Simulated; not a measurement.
# CF (chair-type functionalised monolayer): the G0W0 gap against the k mesh

Wanted: mesh convergence of the gap correction in CF (chair-type functionalised monolayer).

Method: G0W0 on PBE, plane waves, PAW; PAW set soft_1.

## 1. Set-up

The cell holds 4 atoms: 2 C and 2 F. Its edges and angles: a = 2.606 Å, b = 2.606 Å, c = 29.700 Å, α = 90.0°, β = 90.0°, γ = 120.0°. Vacuum lies along c.

The structure was relaxed with PBE. The runs that relaxed it are not among those shown. The Coulomb interaction is cut off across the vacuum.

## 2. The 3×3×1 mesh

Now the one-shot GW correction: screening in the RPA, then the self-energy of the levels asked for. This step takes PAW set soft_1 files.

Contents of input.yaml:

```yaml
crystal:
  lattice:
    - [2.6060243883, 0.0, 0.0]
    - [-1.3030121942, 2.2568833232, 0.0]
    - [0.0, 0.0, 29.7]
  atoms:
    - { symbol: C, position: [0.3333333333, 0.6666666667, 0.5082879052] }
    - { symbol: C, position: [0.6666666667, 0.3333333333, 0.4917120948] }
    - { symbol: F, position: [0.3333333333, 0.6666666667, 0.554508007] }
    - { symbol: F, position: [0.6666666667, 0.3333333333, 0.445491993] }
  periodic: [true, true, false]
kpoints:
  mp_grid: { grid: [3, 3, 1] }
hamiltonian:
  xc: pbe
  pseudopotentials: { kind: paw, paw: { folder: soft_1 } }
scf:
  occupations: { method: fixed }
gw:
  n_empty_bands: 212
  ecut_chi: 66.0
  qp_bands: [v2, c2]
  qp_kpoints: band_edges
  screening: { model: contour_deformation }
```

Command:

```sh
> dft run input.yaml --threads 3 --pin off --max-ram 92160MiB --backend cuda --events-out ev --progress --plain --runs-dir out --devices 1 --max-vram 13GiB
```

Numbers of over 12 decimals in the logs are rounded to 6 here.

Output:

```text
GPUs: using 1 of 1 available (devices: 1).
Engine: dft, x86_64-unknown-linux-gnu
Pseudopotentials: kind: paw
Pseudopotential: C, paw, valence charge 4, recommended cutoff 420 eV (normal), soft_1/C.paw
Pseudopotential: F, paw, valence charge 7, recommended cutoff 420 eV (normal), soft_1/F.paw
Functional definition: PBE
  parameter kappa = 0.804
  parameter beta = 0.066725
  exchange = pbe_x(kappa = kappa, mu = beta*pi^2/3)
  correlation = pbe_c(beta = beta)
device memory: the entry about to start is reckoned to put 1.3 GiB on a device that reports 44.8 GiB free (of which the cap on the GPU budget leaves the run 13.0 GiB)
GPU FFT provider: cuFFT
GPU libraries: cuBLAS 13.8.2, cuFFT 12.4.0, cuSOLVER 12.3.4
Crystal: 4 atoms, lattice volume = 174.680 Å³
Basis set: ecut = 420 eV, 3513 PW (Γ)
Bands: 15, of which v1, the nominal top of the filled ones, is band 11 counted from 1 (10 counted from 0)
Symmetry: 12 space group operations
Space group: P-3m1 (ITA 164), of the structure as read, at distance tolerance 5.6e-5 Å
k-points: 3 of 9
Non-local potential: C, projectors of the file, l = 0: 2, l = 1: 2, l = 2: 1
Non-local potential: F, projectors of the file, l = 0: 2, l = 1: 2, l = 2: 1
PAW form: soft (Blöchl's): semilocal exchange-correlation on the pseudo side does not see the compensation charge
PAW one-centre angular grid: C, 110 points (default); XC on 64 Gauss nodes
PAW one-centre angular grid: F, 110 points (default); XC on 64 Gauss nodes
Initial density: superposition of atomic densities (neutral atoms: chi_scale 0, normalization atom)
Initial wavefunctions: pseudopotential atomic-orbital guess
GPU buffer pool allocated for 64800 grid points (all kernels)
GPU transforms: local potential and band sums: pruned to the plane-wave sphere, on 18×18×200
Functional: x = pbe(κ = 0.804, μ = 0.219515), c = pbe(β = 0.066725)
SCF iter   1: F=—  HF=-2116.821501 eV  |F-HF|=—  |Δ(HF+E_count)|=         —  Δρ=5.73e-2  dr2=2.63e0  ethr=3.10e-3  ⟨swp⟩=6.0  Hψ=275  notcnv=0  defer=5
preconditioner: auto → Resta (q_TF=auto, 1.932 Å⁻¹)  ε∞=1.5  [insulator: Δε(μ)=3.714 eV  Ē_g=18.733 eV  n_scr=18 (ndim 8)  ℏωp=13.2 eV  f_vac=0.794  ε∞_Penn≈1.5  vacuum switching on, ρ_ref=2.5e-2 e/Å³]
SCF iter   2: F=—  HF=-2116.151768 eV  |F-HF|=—  |Δ(HF+E_count)|=   6.70e-1  Δρ=2.68e-2  dr2=4.84e-1  ethr=3.10e-3  ⟨swp⟩=3.7  Hψ=130  notcnv=0  defer=5
SCF iter   3: F=—  HF=-2116.069584 eV  |F-HF|=—  |Δ(HF+E_count)|=   8.22e-2  Δρ=1.11e-2  dr2=1.23e-1  ethr=2.20e-3  ⟨swp⟩=3.0  Hψ=100  notcnv=0  defer=6
SCF iter   4: F=—  HF=-2116.050048 eV  |F-HF|=—  |Δ(HF+E_count)|=   1.95e-2  Δρ=1.57e-3  dr2=1.58e-3  ethr=5.59e-4  ⟨swp⟩=4.0  Hψ=119  notcnv=0  defer=5
SCF iter   5: F=—  HF=-2116.050465 eV  |F-HF|=—  |Δ(HF+E_count)|=   4.18e-4  Δρ=2.05e-4  dr2=2.84e-5  ethr=7.19e-6  ⟨swp⟩=3.3  Hψ=113  notcnv=0  defer=6
SCF iter   6: F=—  HF=-2116.050479 eV  |F-HF|=—  |Δ(HF+E_count)|=   1.34e-5  Δρ=4.68e-5  dr2=1.30e-6  ethr=1.29e-7  ⟨swp⟩=3.3  Hψ=103  notcnv=0  defer=5
SCF iter   7: F=-2116.050481 eV  HF=-2116.050481 eV  |F-HF|=1.85e-8  |Δ(HF+E_count)|=   2.79e-6  Δρ=5.03e-6  dr2=2.24e-8  ethr=4.55e-10  ⟨swp⟩=11.7  Hψ=270  notcnv=0
SCF 1 converged in 7 iterations: F = -2116.050481 eV  dr2 = 2.24e-8
[...]
device memory: the entry about to start is reckoned to put 1.7 GiB on a device that reports 44.7 GiB free (of which the cap on the GPU budget leaves the run 13.0 GiB)
NSCF: frozen V_eff on 3 k-points
[...]
device memory: the entry about to start is reckoned to put 4.0 GiB on a device that reports 44.8 GiB free (of which the cap on the GPU budget leaves the run 13.0 GiB)
NSCF: frozen V_eff on 3 k-points
G₀W₀ screening: q 1/3
[... further progress lines ...]
device memory: the entry about to start is reckoned to put 0.4 GiB on a device that reports 44.6 GiB free (of which the cap on the GPU budget leaves the run 13.0 GiB)
NSCF: frozen V_eff on 1 k-points
SCF converged after 7 iterations
Free energy (F): -2116.050481 eV
Harris-Foulkes:  -2116.050481 eV  (|F-HF|=1.85e-8)
Internal energy: -2116.050481 eV  (E = F + TS)
E sigma→0 (E₀):  -2116.050481 eV
Fermi energy:    -7.684206 eV
--- Per-component energies (eV) ---
  E_band       = -381.341244
  E_kinetic    = 569.613578
  E_local      = -44929.951662  (includes V_loc(G=0)·N_el)
  E_nonlocal   = 219.772495
  E_hartree    = 22115.413274
  E_xc         = -246.442542
  E_vxc        = -311.462018  (∫ρ·V_xc dr)
  E_paw        = -609.060633  (= ΣΔE_a)
  E_vpaw       = -160.153752  (= ΣTr[D̂ρ^β])
  E_aug_tail   = 0.001466  (compensation charges beyond the density's cutoff)
  E_ewald      = 20764.603542
  E_smearing   = -0.000000  (= −TS)
  E_closure    = 0.000000  (closes the sum)
  Σ components = -2116.050481   (vs F -2116.050481, Δ=0.00e0)
--- Band table (eV) ---
  k-point 0: bands = [... 7 lower, -10.8082, -10.8082, -7.6842, -7.6842, -4.4962, -0.3162, -0.3162, -0.2996]
  k-point 1: bands = [... 7 lower, -11.9693, -11.1459, -11.0106, -8.8735, -2.5248, 0.4320, 2.1119, 3.0537]
  k-point 2: bands = [... 7 lower, -12.7155, -11.3487, -11.3487, -10.6726, 1.2376, 1.2376, 3.2755, 4.7113]
--- G₀W₀: contour deformation, 6 samples at zero and on the imaginary axis and 1 off it, 9 q-points, 212 empty bands' worth ---
  eigenvalues of the whole cell's RPA ε∞ on this k-mesh (on a slab, of 1 + 4πα/V) = 1.1136, 1.6183, 1.6183; static W/v taken at q = 0 is 0.695571
  gw.qp_kpoints: band_edges: 2 of 3 stored k-points solved, in 1 pass; an edge of the gap read off the rows below is read off those points alone
    valence top: of the k-points left out ik 2 came nearest to being solved in a further pass, in band 11 (counted from 1, as in the quasiparticle table): it holds the edge there only if its correction is more favourable than any solved in that band by at least 2.988 eV; those differ by 0.391 eV
    conduction bottom: of the k-points left out ik 2 came nearest to being solved in a further pass, in band 12 (counted from 1, as in the quasiparticle table): it holds the edge there only if its correction is more favourable than any solved in that band by at least 5.734 eV; those differ by 0.132 eV
  `?` marks the rows in doubt; gw_qp.tsv's column doubts and the gw_qp event give each row's grounds
    ik  band        ε_KS         Σx   Σc(E_QP)       V_xc       Z   E_QP_lin       E_QP  E_QP is
     0    10     -7.6842   -25.8720     3.6336   -21.0894  0.8054    -8.8536    -8.8332  root
     0    11     -7.6842   -25.8720     3.6336   -21.0894  0.8054    -8.8536    -8.8332  root
     0    12     -4.4962   -10.8661    -3.9082   -16.5716  0.8255    -2.6418    -2.6990  root
     0    13     -0.3162   -10.0814    -4.5573   -16.8754  0.8113     2.0393     1.9205  root ?
     1    10    -11.0106   -29.2820     5.3447   -21.9948  0.7825   -13.0385   -12.9531  root
     1    11     -8.8735   -28.6089     4.5887   -22.4804  0.7963   -10.4570   -10.4133  root
     1    12     -2.5248   -10.0470    -4.3406   -16.3171  0.8178    -0.5203    -0.5953  root
     1    13      0.4320   -11.4388    -4.6781   -18.2950  0.8120     2.7213     2.6101  root ?
```

The job ended after 14 s (1 × NVIDIA H100 80GB HBM3 (shared by 6 runs) with 3 threads of AMD EPYC 7R13 (Zen 3), shared host; peak memory 1.1 GiB; 15 s of CPU time).

Reading the cycles: dr2 is the Hartree energy of the density residual (eV), the measure of convergence; HF is the Harris–Foulkes estimate of the energy, which meets the free energy F at convergence.

Numbers from this step:

```
bands summed                                 : 223
plane waves in the screening matrix          : 213
q-points in the mesh                         : 9
G0W0 gap on the mesh                         : 6.134 eV
k of the valence top                         : 0, 0, 0
k of the conduction bottom                   : 0, 0, 0
starting gap on the mesh                     : 3.188 eV
Z at the valence top                         : 0.8054
Z at the conduction bottom                   : 0.8255
least direct G0W0 gap on the computed points : 6.134 eV
```

The gap on the mesh goes from 3.19 eV to 6.13 eV, a correction of +2.95 eV. Between the two edge states, bare exchange in place of the xc potential would open the gap by 10.49 eV, and correlation takes back 7.54 eV.

## 3. The 6×6×1 mesh

Only the mesh changes. It samples the long-range screening, which converges on its own terms.

input.yaml: that of step 2 with these lines changed.

```diff
@@ -12,3 +12,3 @@
 kpoints:
-  mp_grid: { grid: [3, 3, 1] }
+  mp_grid: { grid: [6, 6, 1] }
 hamiltonian:
```

Output:

```text
GPUs: using 1 of 1 available (devices: 1).
[...]
GPU FFT provider: cuFFT
GPU libraries: cuBLAS 13.8.2, cuFFT 12.4.0, cuSOLVER 12.3.4
Crystal: 4 atoms, lattice volume = 174.680 Å³
Basis set: ecut = 420 eV, 3513 PW (Γ)
Bands: 15, of which v1, the nominal top of the filled ones, is band 11 counted from 1 (10 counted from 0)
[... 1 set-up line as in the run before ...]
[...]
k-points: 7 of 36
[...]
GPU buffer pool allocated for 64800 grid points (all kernels)
[...]
SCF iter   1: F=—  HF=-2117.065330 eV  |F-HF|=—  |Δ(HF+E_count)|=         —  Δρ=5.68e-2  dr2=2.57e0  ethr=3.10e-3  ⟨swp⟩=6.4  Hψ=650  notcnv=0  defer=13
[...]
SCF iter   7: F=-2116.313868 eV  HF=-2116.313868 eV  |F-HF|=9.80e-9  |Δ(HF+E_count)|=   2.16e-6  Δρ=4.53e-6  dr2=1.23e-8  ethr=4.55e-10  ⟨swp⟩=12.7  Hψ=658  notcnv=0
SCF 1 converged in 7 iterations: F = -2116.313868 eV  dr2 = 1.23e-8
[...]
1    10     -9.1433   -27.8611     4.1047   -21.9541  0.8183   -10.9830   -10.9456  root
     1    11     -8.2394   -26.9136     3.6299   -21.7347  0.8249    -9.8118    -9.7882  root
     1    12     -3.4543   -11.3144    -3.6355   -17.2261  0.8453    -1.1215    -1.1781  root
     1    13     -0.2099    -8.8541    -3.7867   -14.8133  0.8477     2.0123     1.9626  root
[...]
3    10    -11.2782   -32.5360     5.9605   -24.0766  0.7949   -13.8860   -13.7771  root ?
     3    11     -9.1323   -29.0499     4.4378   -22.7055  0.8168   -11.0814   -11.0388  root
     3    12     -2.2815    -8.8097    -4.0613   -14.9230  0.8441    -0.1856    -0.2294  root
     3    13      1.0080   -12.7359    -4.7750   -20.2786  0.8218     3.9078     3.7758  root ?
     6    10    -11.3606   -30.6591     5.4189   -22.8716  0.8007   -13.8222   -13.7292  root
     6    11    -10.6861   -29.6536     5.1185   -22.2275  0.8054   -13.0756   -12.9937  root
     6    12      1.2069   -11.8973    -5.0560   -19.8053  0.8160     4.2175     4.0590  root ?
     6    13      1.2069   -11.8973    -5.0560   -19.8053  0.8160     4.2175     4.0590  root ?
[key lines of the parts left out:]
SCF converged after 7 iterations
Free energy (F): -2116.313868 eV
Fermi energy:    -7.713409 eV
```

The job ended after 10 s (1 × NVIDIA H100 80GB HBM3 (shared by 6 runs) with 3 threads; peak memory 1.1 GiB).

This step gave:

| Quantity | Value |
| --- | --- |
| bands summed | 223 |
| plane waves in the screening matrix | 213 |
| q-points in the mesh | 36 |
| G0W0 gap on the mesh | 6.690 eV |
| k of the valence top | 0, 0, 0 |
| k of the conduction bottom | 0, 0, 0 |
| starting gap on the mesh | 3.204 eV |
| Z at the valence top | 0.8294 |
| Z at the conduction bottom | 0.8502 |
| least direct G0W0 gap on the computed points | 6.690 eV |

Against the run with 3×3×1 mesh, 212 empty bands, screening to 66 eV, PAW set soft_1 files, the gap moves by +0.56 eV.

## 4. The 9×9×1 mesh

input.yaml: that of step 3 with these lines changed.

```diff
@@ -12,3 +12,3 @@
 kpoints:
-  mp_grid: { grid: [6, 6, 1] }
+  mp_grid: { grid: [9, 9, 1] }
 hamiltonian:
```

Output:

```text
GPUs: using 1 of 1 available (devices: 1).
[...]
GPU FFT provider: cuFFT
GPU libraries: cuBLAS 13.8.2, cuFFT 12.4.0, cuSOLVER 12.3.4
Crystal: 4 atoms, lattice volume = 174.680 Å³
Basis set: ecut = 420 eV, 3513 PW (Γ)
Bands: 15, of which v1, the nominal top of the filled ones, is band 11 counted from 1 (10 counted from 0)
[... 1 set-up line as in the run before ...]
[...]
k-points: 12 of 81
[...]
5    13      0.1814    -8.9014    -3.8916   -15.0455  0.8449     2.4782     2.4338  root
    11    10    -11.3607   -30.6662     5.3896   -22.8718  0.8029   -13.8516   -13.7655  root
    11    11    -10.6863   -29.6636     5.0925   -22.2279  0.8076   -13.1054   -13.0295  root
    11    12      1.2059   -11.8864    -5.0147   -19.8063  0.8171     4.2391     4.1111  root ?
    11    13      1.2059   -11.8864    -5.0147   -19.8063  0.8171     4.2391     4.1111  root ?
[key lines of the parts left out:]
SCF converged after 8 iterations
Free energy (F): -2116.318684 eV
Fermi energy:    -7.714397 eV
```

Elapsed: 51 s, on 1 × NVIDIA H100 80GB HBM3 (shared by 6 runs) with 3 threads; peak memory 1.3 GiB.

This step gave:

* bands summed: 223
* plane waves in the screening matrix: 213
* G0W0 gap on the mesh: 6.726 eV
* k of the valence top: 0, 0, 0
* k of the conduction bottom: 0, 0, 0
* starting gap on the mesh: 3.205 eV
* least direct G0W0 gap on the computed points: 6.726 eV

Against the run with 6×6×1 mesh, 212 empty bands, screening to 66 eV, PAW set soft_1 files, the gap moves by +0.04 eV.

## 5. The 12×12×1 mesh

input.yaml: that of step 4 with these lines changed.

```diff
@@ -12,3 +12,3 @@
 kpoints:
-  mp_grid: { grid: [9, 9, 1] }
+  mp_grid: { grid: [12, 12, 1] }
 hamiltonian:
```

Output:

```text
GPUs: using 1 of 1 available (devices: 1).
[...]
GPU FFT provider: cuFFT
GPU libraries: cuBLAS 13.8.2, cuFFT 12.4.0, cuSOLVER 12.3.4
Crystal: 4 atoms, lattice volume = 174.680 Å³
Basis set: ecut = 420 eV, 3513 PW (Γ)
Bands: 15, of which v1, the nominal top of the filled ones, is band 11 counted from 1 (10 counted from 0)
[... 1 set-up line as in the run before ...]
[...]
k-points: 19 of 144
[...]
8    13      0.2073    -9.1073    -3.9438   -15.3000  0.8450     2.5018     2.4562  root
    18    10    -11.3607   -30.6678     5.3884   -22.8718  0.8026   -13.8522   -13.7683  root
    18    11    -10.6863   -29.6658     5.0920   -22.2280  0.8078   -13.1072   -13.0321  root
    18    12      1.2058   -11.8836    -5.0004   -19.8064  0.8174     4.2438     4.1282  root ?
    18    13      1.2058   -11.8836    -5.0004   -19.8064  0.8174     4.2438     4.1282  root ?
[key lines of the parts left out:]
SCF converged after 8 iterations
Free energy (F): -2116.318819 eV
Fermi energy:    -7.714475 eV
```

Run time: 53 s. Hardware: 1 × NVIDIA H100 80GB HBM3 (shared by 6 runs) with 3 threads; peak memory 1.5 GiB.

Numbers from this step:

| Item | Value |
| --- | --- |
| bands summed | 223 |
| plane waves in the screening matrix | 213 |
| G0W0 gap on the mesh | 6.723 eV |
| k of the valence top | 0, 0, 0 |
| k of the conduction bottom | 0, 0, 0 |
| starting gap on the mesh | 3.205 eV |
| least direct G0W0 gap on the computed points | 6.723 eV |

Against the run with 9×9×1 mesh, 212 empty bands, screening to 66 eV, PAW set soft_1 files, the gap moves by −0.002 eV.

## 6. The meshes together

Times are wall times on 1 × NVIDIA H100 80GB HBM3 (shared by 6 runs) with 3 threads of AMD EPYC 7R13 (Zen 3), shared host, good to a factor of about two.

```tsv
mesh	points	irreducible	start (eV)	G0W0 (eV)	shift (eV)	mean of 1 + 4πα/V (set by the cell height)	time
3×3×1	9	3	3.188	6.134	+2.946	1.45	14 s
6×6×1	36	7	3.204	6.690	+3.486	1.32	10 s
9×9×1	81	12	3.205	6.726	+3.521	1.31	51 s
12×12×1	144	19	3.205	6.723	+3.519	1.31	53 s
```

## 7. Results

```yaml
3x3x1: 6.134 eV (shift +2.946)
6x6x1: 6.690 eV (shift +3.486)
9x9x1: 6.726 eV (shift +3.521)
12x12x1: 6.723 eV (shift +3.519)
settings: PBE start, 212 empty bands, 66 eV
```

**Reading.** The shift is +2.95 eV on 3×3×1 and +3.52 eV on 12×12×1; the last step moves it by −0.002 eV. The mean of 1 + 4πα/V (set by the cell height) ranges from 1.31 to 1.45 and ends at 1.31; the coarsest mesh overstates it. From 9 to 144 points the time grows 3.9-fold. Bands and cutoff are modest here, so the values stand off the basis limit. The mesh in the plane is coarse for a sheet; gap and any exciton binding can still move on denser ones.

[Paths, hosts, dates, memory and timing lines, banners, echoed tables and standing remarks are left out of the program output.]

[Logs are printed without paths, hosts, clocks, repeated set-up lines and the standing remarks that a program may print on its own settings, such as how far it seeks lower states.]

[Runs of the session that timed out or met a known fault of the program may be left out.]

[Cells called generated may have been cut or substituted from an entry of the Crystallography Open Database or the Materials Project.]

[Hosts, paths, dates, database ids (printed as entryN), source tags and the programs' standing remarks are cut or masked in the printed files.]
